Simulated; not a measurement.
# The stack of 2H-MoS2 under 2H-MoSSe, shifted by a third of the diagonal between two gates, part 2 of 2

How do the bands of the stack of 2H-MoS2 under 2H-MoSSe, shifted by a third of the diagonal follow a displacement field between two gates?

Plane-wave DFT, PBE-D3(BJ), built-in PAW.

So far, gap along the path (eV): step 3 (gated layer, displacement field 0) 0.970; step 4 (displacement field 0.543 V/nm) 0.942; step 5 (displacement field 1.09 V/nm) 0.914; step 6 (displacement field 2.17 V/nm) 0.853.

### Step 7. Gated layer, displacement field 4.34 V/nm (continued)

Running mean over a fixed 2.6 Å (it still follows the layers) of the planar mean; beyond a gate it holds the 10 eV model barrier. The electron's electrostatic potential energy less the Fermi level by z:

```csv
z (Å),electron's electrostatic potential energy less the Fermi level (eV)
4,12.5
6,12.5
8,12.5
10,12.5
12,12.5
14,12.4
16,5.91
18,3.14
20,-7.51
22,-12.1
24,-1.46
26,-5.10
28,-11.2
30,-0.344
32,6.34
34,13.5
36,17.7
38,17.7
40,17.7
42,17.7
44,17.7
```

The gap, the smaller of path and mesh, is 0.722 eV.

### Step 8. The series together

This step: plane-wave DFT, PBE-D3(BJ), built-in PAW; response to a displacement field between two gates.

The potential behind each gate is read from every run and counted from the uncharged case.

Numbers from this step:

```
electrostatic distance between the gates : 10.76 Å
geometric distance between the gates     : 21.32 Å
```

Electron's potential behind the upper gate less behind the lower, less the value without field. The step of the electron's potential energy between the gates by displacement field D/eps0:

```csv
displacement field D/eps0 (V/nm),step of the electron's potential energy between the gates (eV)
0.00,0
0.54,0.585
1.09,1.17
2.17,2.34
4.34,4.67
```

The smaller of the gaps on the path and on the k-mesh, counted as 0 under 0.03 eV. The gap by displacement field D/eps0:

```csv
displacement field D/eps0 (V/nm),gap (eV)
0.00,0.97
0.54,0.942
1.09,0.914
2.17,0.853
4.34,0.722
```

By hand: 4.34 V/nm over the 21.32 Å between the sheets would give 9.26 V in vacuum; the run has 4.67 V, as over 10.76 Å.

### Step 9. The same run with other settings: basis.ecutrho_ratio = 8

This step: plane-wave DFT, PBE-D3(BJ), built-in PAW.

A run with a changed input: it repeats the earlier run at 0.543 V/nm with basis.ecutrho_ratio to 8.

input.yaml

```yaml
crystal:
  lattice:
    - [3.1843751194, 0.0, 0.0]
    - [-1.5921875597, 2.7577497486, 0.0]
    - [0.0, 0.0, 49.0235577841]
  atoms:
    - { symbol: S, position: [0.3333333333, 0.6666666667, 0.4049073731] }
    - { symbol: Mo, position: [0.0, 0.0, 0.4366741762] }
    - { symbol: S, position: [0.3333333333, 0.6666666667, 0.4683734234] }
    - { symbol: Se, position: [0.6666666667, 0.3333333333, 0.5285247431] }
    - { symbol: Mo, position: [0.3333333333, 0.6666666667, 0.5635978637] }
    - { symbol: S, position: [0.6666666667, 0.3333333333, 0.5950926269] }
  periodic: [true, true, false]
  symmetry: { detect: true }
kpoints:
  mp_grid: { grid: [30, 30, 1] }
  band_path:
    path: [[0, 0, 0], [0.5, 0, 0], [0.33333333, 0.33333333, 0], [0, 0, 0]]
    npoints: 16
hamiltonian:
  xc: pbe
  dispersion: d3bj
scf:
  occupations: { method: fermi_dirac, width: 0.05 }
  convergence: { dr2_threshold: 1.0e-10 }
output:
  forces: true
  eigenvalues: true
  write_potential: true
  write_density: true
  volumetric_format: npy
external_charges:
  - { charge: 0, barrier: 10, axis: 3, height: 33.674, sigma: 0.25 }
  - { charge: -0.002635, axis: 3, height: 35.174, sigma: 0.5 }
  - { charge: 0, barrier: 10, axis: 3, height: 15.35, sigma: 0.25 }
  - { charge: 0.002635, axis: 3, height: 13.85, sigma: 0.5 }
basis:
  ecutrho_ratio: 8
```

The run is started by

```console
$ dft run input.yaml --threads 4 --pin off --max-ram 6144MiB --backend cpu --events-out ev --progress --plain --runs-dir out
```

Run time: 1.7 min. Hardware: 4 threads of Arm Neoverse V1, shared host; peak memory 1.7 GiB; 6.7 min of CPU time.

Numbers from this step:

```
gap along the path                                                                  : 0.9424 eV
smallest direct gap along the path                                                  : 1.042 eV
gap, the smaller of path and mesh                                                   : 0.9424 eV
potential beyond the upper barrier and gate, less the barrier, from the Fermi level : 5.659 eV
```

The electronic bands at the labelled points (eV, zero at the Fermi level of the run, which the smearing sets inside the gap):

```csv
point,band 28,band 29,band 30,band 31,band 32,band 33,band 34,band 35
Γ,-1.65,-1.65,-1.04,-0.48,1.56,1.56,1.83,1.83
halfway,-2.04,-1.88,-1.79,-1.32,0.96,1.16,1.45,1.85
M,-2.20,-1.81,-1.25,-1.19,1.05,1.58,1.72,2.02
halfway,-2.88,-2.60,-1.50,-0.80,0.93,1.55,1.87,2.24
K,-3.18,-2.85,-1.19,-0.58,0.46,1.21,1.83,2.13
halfway,-2.18,-1.96,-1.77,-1.18,0.72,1.07,1.38,1.62
Γ,-1.65,-1.65,-1.04,-0.48,1.56,1.56,1.83,1.83
```

```csv
quantity,this run,earlier run,difference
gap along the path (eV),0.9424,0.9424,2.0e-6
smallest direct gap along the path (eV),1.042,1.042,2.0e-6
"potential beyond the upper barrier and gate, less the barrier, from the Fermi level (eV)",5.659,5.659,4.0e-4
```

Nothing in the table moves by 0.01 in its unit. The run took 19 SCF cycles against 18.

On this path the gap is indirect, 0.94 eV, with the valence top at Γ and the conduction bottom at K. The least direct gap is 1.04 eV.

### Step 10. A changed input

An input spoilt on purpose, to show how the run answers: it repeats the earlier run at 0.543 V/nm with scf.occupations from method: fermi_dirac, width: 0.05 to method: fermi_dirac, width: 2.0, and scf.max_iter set to 80.

input.yaml, as its differences from that of step 9:

```diff
@@ -23,4 +23,5 @@
 scf:
-  occupations: { method: fermi_dirac, width: 0.05 }
+  occupations: { method: fermi_dirac, width: 2.0 }
   convergence: { dr2_threshold: 1.0e-10 }
+  max_iter: 80
 output:
@@ -36,3 +37 @@
   - { charge: 0.002635, axis: 3, height: 13.85, sigma: 0.5 }
-basis:
-  ecutrho_ratio: 8
```

Run time: 10 min. Hardware: 4 threads; peak memory 4.5 GiB.

Residual by cycle:

cycle, log10 residual and a bar from the least value:
```
        1        0.7 ##############################
        2        0.0 ############################
        3       -1.0 ##########################
        4       -2.5 ######################
        5       -4.1 ##################
        6       -5.1 ###############
        7       -6.4 ############
        8       -7.3 #########
        9       -8.4 ######
       10       -9.2 ####
       11      -10.8
```

The run was cut off at its time limit.

After 11 cycles the residual stands at 1.6e-11.

The fault put into the input: a smearing of electronvolts.

### Step 11. Summary of results

```yaml
gap_with_uncharged_gates: 0.970 eV
electrostatic_distance_between_the_gates: 10.8 Å
geometric_distance_between_the_gates: 21.3 Å
gap_at_4p34_v_nm: 0.722 eV
```

The gap goes from 0.97 to 0.72 eV at 4.3 V/nm. The layers screen the field: the voltage is that of a vacuum gap 10.6 Å narrower than the real distance. The gates are charged sheets behind model barriers, not atoms. Gaps are the smaller of those on the path and on the mesh; band edges between these points would make them smaller still. Spin-orbit coupling is left out, which matters for the bands of elements this heavy.

[Logs are printed without paths, hosts, clocks, repeated set-up lines and the standing remarks that a program may print on its own settings, such as how far it seeks lower states.]

[Hosts, paths, dates, database ids (printed as entryN), source tags and the programs' standing remarks are cut or masked in the printed files.]

[Maps of the electrostatic potential energy from the program leave out the sawtooth potential of an applied field or a dipole correction, so their vacuum need not be flat; planar profiles and work functions include it.]
